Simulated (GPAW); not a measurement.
## MgBr2 (1T monolayer): G0W0 with GPAW, start to end

Aim: the G0W0 gap of MgBr2 (1T monolayer) on PBE, step by step.

Program: GPAW 26.7.0. Level of theory: PBE and many-body steps on it, plane waves. Results are calculated unless marked as measured.

Most raw output is cut from this account.

## (1) Set-up

The cell holds 3 atoms: 1 Mg and 2 Br. Its edges and angles: a = 3.740 Å, b = 3.740 Å, c = 14.000 Å, α = 90.0°, β = 90.0°, γ = 120.0°. Vacuum lies along c.

Structure file:

```cif
data_structure
_symmetry_space_group_name_H-M 'P 1'
_symmetry_Int_Tables_number 1
_cell_length_a 3.7400
_cell_length_b 3.7400
_cell_length_c 14.0000
_cell_angle_alpha 90.000
_cell_angle_beta 90.000
_cell_angle_gamma 120.000
_cell_volume 169.59
loop_
_atom_site_label
_atom_site_type_symbol
_atom_site_fract_x
_atom_site_fract_y
_atom_site_fract_z
_atom_site_occupancy
Mg1 Mg 0.00000 0.00000 0.50000 1
Br2 Br 0.33333 0.66667 0.60855 1
Br3 Br 0.66667 0.33333 0.39145 1
```

The start is a generated structure, not a measured one.

## (2) Relaxation

This step: GPAW 26.7.0; DFT, PBE, plane waves, PAW.

A relaxation at this level of theory: leftover forces would pass straight into the levels.

The input, run.py:

```python
import json
import numpy as np
from gpaw.mpi import world
from ase import Atoms
from ase.constraints import FixSymmetry
from ase.filters import FrechetCellFilter
from ase.optimize import BFGS
from gpaw import GPAW, PW, FermiDirac

atoms = Atoms(['Mg', 'Br', 'Br'],
    cell=[[3.7400031000, 0.0000000000, 0.0000000000],
      [-1.8700015500, 3.2389376948, 0.0000000000],
      [0.0000000000, 0.0000000000, 14.0000000000]],
    scaled_positions=[[0.0000000000, 0.0000000000, 0.5000000000],
      [0.3333333333, 0.6666666667, 0.6085503918],
      [0.6666666667, 0.3333333333, 0.3914496082]],
    pbc=(True, True, False))
atoms.set_constraint(FixSymmetry(atoms))
atoms.calc = GPAW(mode=PW(550),
    xc='PBE',
    kpts={'size': (9, 9, 1), 'gamma': True},
    occupations=FermiDirac(0.02),
    convergence={'density': 1e-5},
    txt='relax.txt')
steps = []
opt = BFGS(FrechetCellFilter(atoms, mask=[1, 1, 0, 0, 0, 1]), logfile='bfgs.log')
opt.attach(lambda: steps.append([atoms.get_potential_energy(), atoms.cell[:], atoms.positions.copy(), atoms.get_forces()]))
converged = opt.run(fmax=0.03, steps=50)
res = {'converged': bool(converged), 'steps': steps, 'cell': atoms.cell[:], 'frac': atoms.get_scaled_positions()}

if world.rank == 0:
    with open('result.json', 'w') as f:
        json.dump(res, f, default=lambda x: x.tolist())
```

Command:

```
mpirun -n 4 gpaw python run.py
```

The job ended after 59 s (4 MPI ranks of Arm Neoverse V1, shared host; peak memory 1.1 GiB).

Step by step:

```tsv
step	energy less that of the first step (eV)	largest force (eV/Å)
1	0.0000	0.2410
2	-0.0104	0.1935
3	-0.0505	0.1229
4	-0.0517	0.1433
5	-0.0537	0.1520
6	-0.0565	0.1287
7	-0.0589	0.0659
8	-0.0596	0.0130
```

The atoms that moved most (Å):

```tsv
atom	dx	dy	dz	length
Br3	0.000	0.000	0.011	0.011
Br2	0.000	0.000	-0.011	0.011
```

Final coordinates:

```cif
data_structure
_symmetry_space_group_name_H-M 'P 1'
_symmetry_Int_Tables_number 1
_cell_length_a 3.8830
_cell_length_b 3.8830
_cell_length_c 14.0000
_cell_angle_alpha 90.000
_cell_angle_beta 90.000
_cell_angle_gamma 120.000
_cell_volume 182.81
loop_
_atom_site_label
_atom_site_type_symbol
_atom_site_fract_x
_atom_site_fract_y
_atom_site_fract_z
_atom_site_occupancy
Mg1 Mg 0.00000 0.00000 0.50000 1
Br2 Br 0.33333 0.66667 0.60777 1
Br3 Br 0.66667 0.33333 0.39223 1
```

## (3) Ground state

The ground-state density comes first.

The input, run.py:

```python
import json
import numpy as np
from gpaw.mpi import world
from ase import Atoms
from gpaw import GPAW, PW, FermiDirac

atoms = Atoms(['Mg', 'Br', 'Br'],
    cell=[[3.8830343742, 0.0000000000, 0.0000000000],
      [-1.9415171871, 3.3628064118, 0.0000000000],
      [0.0000000000, 0.0000000000, 14.0000000000]],
    scaled_positions=[[0.0000000000, 0.0000000000, 0.5000000000],
      [0.3333333333, 0.6666666667, 0.6077671364],
      [0.6666666667, 0.3333333333, 0.3922328636]],
    pbc=(True, True, False))
calc = GPAW(mode=PW(450),
    xc='PBE',
    kpts={'size': (9, 9, 1), 'gamma': True},
    occupations=FermiDirac(0.001),
    nbands=-7,
    convergence={'density': 1e-6, 'bands': -3},
    maxiter=100,
    txt='gs.txt')
atoms.calc = calc
res = {'energy': atoms.get_potential_energy()}
kpts = calc.get_ibz_k_points()
res['kpts'] = kpts
res['eigenvalues'] = [calc.get_eigenvalues(kpt=k) for k in range(len(kpts))]
res['n_electrons'] = calc.get_number_of_electrons()
calc.write('gs.gpw')

if world.rank == 0:
    with open('result.json', 'w') as f:
        json.dump(res, f, default=lambda x: x.tolist())
```

Command:

```
mpirun -n 4 gpaw python run.py
```

It took 7.8 s on 4 MPI ranks; peak memory 0.74 GiB.

This step gave:

```
total energy               : -9.365 eV
gap                        : 4.767 eV
k of the valence top       : 0, 0, 0
k of the conduction bottom : 0, 0, 0
least direct gap           : 4.767 eV
```

The gap is direct, at Γ.

## (4) Bands along the symmetry lines

Levels along a band path, at the cheap level, show where the edges lie and whether the meshes to come will hold them.

The input, run.py:

```python
import json
import numpy as np
from gpaw.mpi import world
from gpaw import GPAW

path = [[0.000000, 0.000000, 0.000000],
    [0.062500, 0.000000, 0.000000],
    [0.125000, 0.000000, 0.000000],
    [0.187500, 0.000000, 0.000000],
    [0.250000, 0.000000, 0.000000],
    [0.312500, 0.000000, 0.000000],
    [0.375000, 0.000000, 0.000000],
    [0.437500, 0.000000, 0.000000],
    [0.500000, 0.000000, 0.000000],
    [0.479167, 0.041667, 0.000000],
    [0.458333, 0.083333, 0.000000],
    [0.437500, 0.125000, 0.000000],
    [0.416667, 0.166667, 0.000000],
    [0.395833, 0.208333, 0.000000],
    [0.375000, 0.250000, 0.000000],
    [0.354167, 0.291667, 0.000000],
    [0.333333, 0.333333, 0.000000],
    [0.291667, 0.291667, 0.000000],
    [0.250000, 0.250000, 0.000000],
    [0.208333, 0.208333, 0.000000],
    [0.166667, 0.166667, 0.000000],
    [0.125000, 0.125000, 0.000000],
    [0.083333, 0.083333, 0.000000],
    [0.041667, 0.041667, 0.000000],
    [0.000000, 0.000000, 0.000000]]
calc = GPAW('gs.gpw').fixed_density(kpts=path,
    symmetry='off',
    nbands=22,
    convergence={'bands': 18},
    txt='bands.txt')
res = {}
kpts = calc.get_ibz_k_points()
res['kpts'] = kpts
res['eigenvalues'] = [calc.get_eigenvalues(kpt=k) for k in range(len(kpts))]
res['n_electrons'] = calc.get_number_of_electrons()

if world.rank == 0:
    with open('result.json', 'w') as f:
        json.dump(res, f, default=lambda x: x.tolist())
```

Command:

```
mpirun -n 4 gpaw python run.py
```

Wall time 11 s (4 MPI ranks); peak memory 0.8 GiB.

This step gave:

```yaml
gap: 4.767 eV
k_of_the_valence_top: 0, 0, 0
k_of_the_conduction_bottom: 0, 0, 0
least_direct_gap: 4.767 eV
```

The gap is 4.767 eV, as in the run before at this level.

The electronic bands at the labelled points (eV, zero at the top of the highest filled band):

```tsv
point	band 9	band 10	band 11	band 12	band 13	band 14	band 15	band 16
Γ	-0.31	-0.31	0.00	0.00	4.77	6.03	7.11	7.45
halfway	-1.06	-0.73	-0.29	-0.17	6.01	6.75	7.65	7.91
M	-1.08	-1.05	-0.50	-0.38	5.45	6.82	7.46	8.70
halfway	-1.62	-1.20	-0.62	-0.44	6.01	7.58	7.98	8.77
K	-2.21	-1.60	-0.55	-0.55	6.36	8.19	8.19	9.47
halfway	-1.42	-0.67	-0.54	-0.24	6.34	7.32	7.49	8.29
Γ	-0.31	-0.31	0.00	0.00	4.77	6.03	7.11	7.45
```

## (5) Empty states on the mesh, 9×9×1 mesh, 307 bands

The sums over transitions need many empty states on a uniform mesh; this step solves for them.

The input, run.py:

```python
import json
import numpy as np
from gpaw.mpi import world
from gpaw import GPAW

calc = GPAW('gs.gpw').fixed_density(kpts={'size': (9, 9, 1), 'gamma': True},
    parallel={'domain': 1, 'band': 1},
    txt='nscf.txt')
calc.diagonalize_full_hamiltonian(nbands=307)
calc.write('full.gpw', mode='all')
res = {}
kpts = calc.get_ibz_k_points()
res['kpts'] = kpts
res['eigenvalues'] = [calc.get_eigenvalues(kpt=k) for k in range(len(kpts))]
res['n_electrons'] = calc.get_number_of_electrons()

if world.rank == 0:
    with open('result.json', 'w') as f:
        json.dump(res, f, default=lambda x: x.tolist())
```

Command:

```
mpirun -n 4 gpaw python run.py
```

It took 2.8 min on 4 MPI ranks; peak memory 5.8 GiB; 11 min of CPU time.

This step gave:

| Quantity | Value |
| --- | --- |
| gap | 4.767 eV |
| k of the valence top | 0, 0, 0 |
| k of the conduction bottom | 0, 0, 0 |
| least direct gap | 4.767 eV |
| k points computed | 12 |
| lowest point of the top converged band, above the valence top | 81.1005 eV |

On this mesh the gap is 4.767 eV.

## (6) Screening and self-energy, 9×9×1 mesh, 138 bands, screening to 48 eV

Now the one-shot GW correction: screening in the RPA, then the self-energy of the levels asked for.

This step: G0W0 on PBE, plane waves, PAW.

The input, run.py:

```python
import json
import numpy as np
from gpaw.mpi import world
from gpaw.response.g0w0 import G0W0

gw = G0W0('full.gpw',
    filename='gw',
    kpts=[0],
    bands=(10, 14),
    ecut=48,
    nbands=138,
    truncation='2D',
    integrate_gamma='sphere',
    q0_correction=True,
    frequencies={'type': 'nonlinear', 'domega0': 0.15, 'omega2': 15.0},
    eta=0.1,
    nblocksmax=True)
gw.calculate()
res = {mode: {k: v for k, v in r.items() if k != 'sigma_eskwn'}
       for mode, r in gw.all_results.items()}

if world.rank == 0:
    with open('result.json', 'w') as f:
        json.dump(res, f, default=lambda x: x.tolist())
```

Command:

```
mpirun -n 4 gpaw python run.py
```

Elapsed: 2.2 min, on 4 MPI ranks; peak memory 2 GiB; 8.7 min of CPU time.

Numbers from this step:

```
G0W0 gap on the points computed              : 7.430 eV
least direct G0W0 gap on the computed points : 7.430 eV
Z at the valence top                         : 0.8188
Z at the conduction bottom                   : 0.8587
starting gap on the mesh                     : 4.767 eV
k of the valence top                         : 0, 0, 0
k of the conduction bottom                   : 0, 0, 0
```

The gap on the mesh goes from 4.77 eV to 7.43 eV, a correction of +2.66 eV.

Limits: finite bands, cutoff and mesh; no spin-orbit coupling. v1 is the top filled band, c1 the lowest empty one. The levels before and after the correction (eV, zero at the valence-band top of each column):

```tsv
	conduction bottom	valence top
Kohn-Sham	4.77	0.00
G0W0	7.43	0.00
```

```tsv
	level	energy (eV)
Kohn-Sham	Γ v2-v1	0.000
Kohn-Sham	Γ c1	4.767
Kohn-Sham	Γ c2	6.031
G0W0	Γ v2-v1	0.000
G0W0	Γ c1	7.430
G0W0	Γ c2	8.648
```

## (7) Where the time went

Times are wall times on 4 MPI ranks of Arm Neoverse V1, shared host, good to a factor of about two.

```tsv
step	time	share	memory (GiB)
relaxation	59 s	16 %	1.1
ground state	7.8 s	2 %	0.74
bands along the symmetry lines	11 s	3 %	0.8
empty states on the mesh	2.8 min	44 %	5.8
screening and self-energy	2.2 min	35 %	2
```

## (8) Results

| Property | Result |
| --- | --- |
| PBE gap | 4.77 eV, direct |
| G0W0 gap on the mesh | 7.43 eV |
| GW settings | 9×9×1 mesh, 138 bands, screening to 48 eV, full frequency, Hilbert transform |
| known limits | not at the basis limit; no spin-orbit coupling |

In words: G0W0 moves the gap on the mesh from 4.77 eV to 7.43 eV (+2.66 eV), with Z of 0.82 and 0.86 at the edges. Only 1 of the mesh's irreducible points was corrected, so a valley elsewhere could overtake. Bands and cutoff are finite, so the gap is not at the basis limit. The miss can reach some tenths of an eV and take either sign; the mesh is an error of its own. These stock PAW sets were not made for GW; the filled d or f shell of Br lies in the frozen core, which bears on start and correction. In the G0W0 run levels were corrected at 1 k point alone, so a gap called «on the mesh» is the least over those, and an edge elsewhere would be missed. The many-body steps are scalar-relativistic: spin-orbit coupling is not in them.

[Paths, hosts, dates, memory and timing lines, banners, echoed tables and standing remarks are left out of the program output.]

[Logs are printed without paths, hosts, clocks, repeated set-up lines and the standing remarks that a program may print on its own settings, such as how far it seeks lower states.]

[Runs of the session that timed out or met a known fault of the program may be left out.]

[Hosts, paths, dates, database ids (printed as entryN), source tags and the programs' standing remarks are cut or masked in the printed files.]
